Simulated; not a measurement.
# 1T-BiTeBr 3 layers, AA: dipole of the cell against applied field, fitted and tested on a withheld row

System: 1T-BiTeBr 3 layers, AA, 3 Br, 3 Bi and 3 Te in the cell. Cell as run: a = 4.280, b = 4.280, c = 34.685 Å, angles 90.0, 90.0, 120.0°, 9 atoms. From the study “3-layer 1T-BiTeBr (AA) in a perpendicular field”.

Method: plane-wave DFT, PBE-D3(BJ), built-in PAW; response to a field along the normal, atoms held. The program's warnings: xc potential rough in thin density. Semilocal functionals give gaps that are too small, and excitons are not included. The field series itself is without spin-orbit coupling.

Computed values, one withheld:

| applied field (V/Å) | dipole of the cell (e·Å) |
| --- | --- |
| -0.25 | -0.1881 |
| -0.03 | 0.1533 |
| 0 | 0.1985 |
| 0.03 | 0.2434 |
| 0.15 | ? |
| 0.25 | 0.5707 |

Q: What dipole of the cell should the row at applied field = 0.15 V/Å hold? Fit a suitable law to the other rows.

**Law.** In a weak field the induced dipole is proportional to the field, so the points should lie on a straight line whose intercept is the permanent dipole. In symbols, p = c0 + c1 F, with dipole of the cell in e·Å.

**Fit.** Least squares on 5 rows: the means are 0 for F and 0.19556 for the value; the sums about the means are Sxx = 0.1268 and Sxy = 0.192403. So c1 = Sxy/Sxx = 1.51737 and c0 = 0.19556 − c1 × 0 = 0.19556.

| applied field (V/Å) | computed | fit | computed − fit |
| --- | --- | --- | --- |
| -0.25 | -0.1881 | -0.18378 | -0.00432 |
| -0.03 | 0.1533 | 0.15004 | 0.00326 |
| 0 | 0.1985 | 0.19556 | 0.00294 |
| 0.03 | 0.2434 | 0.24108 | 0.00232 |
| 0.25 | 0.5707 | 0.57490 | -0.00420 |

The slope, 1.52 e Å²/V, is the response of the cell; times 14.40 eV Å it is a polarisability volume α of 21.8 Å³. Over the cell's area of 15.86 Å², 4πα/A = 17.3 Å, which in a slab model is d (1 − 1/ε).

**Prediction.** At applied field = 0.15 V/Å the law predicts 0.42317 e·Å. The computed value is 0.4223 e·Å, 0.00087 below the prediction (0.2 % of it). The row lies between fitted rows, so this is an interpolation. The miss is smaller than the rms residual of the fit, 0.00349.

Wall times in the study that this comes from, which may hold more runs than are used here (PBE-D3(BJ), BiTeBr, 9 atoms, k-mesh 12×12×1, cutoff 420 eV), all on 4 threads of Intel Xeon Platinum 8375C at 2.90GHz (Ice Lake), shared host:

| run | runs | wall time |
| --- | --- | --- |
| SCF, bands and DOS | 2 | 56 to 61 s each |
| SCF and bands | 4 | 36 to 49 s each |

[Hosts, paths, dates, database ids (printed as entryN), source tags and the programs' standing remarks are cut or masked in the printed files.]

[Maps of the electrostatic potential energy from the program leave out the sawtooth potential of an applied field or a dipole correction, so their vacuum need not be flat; planar profiles and work functions include it.]
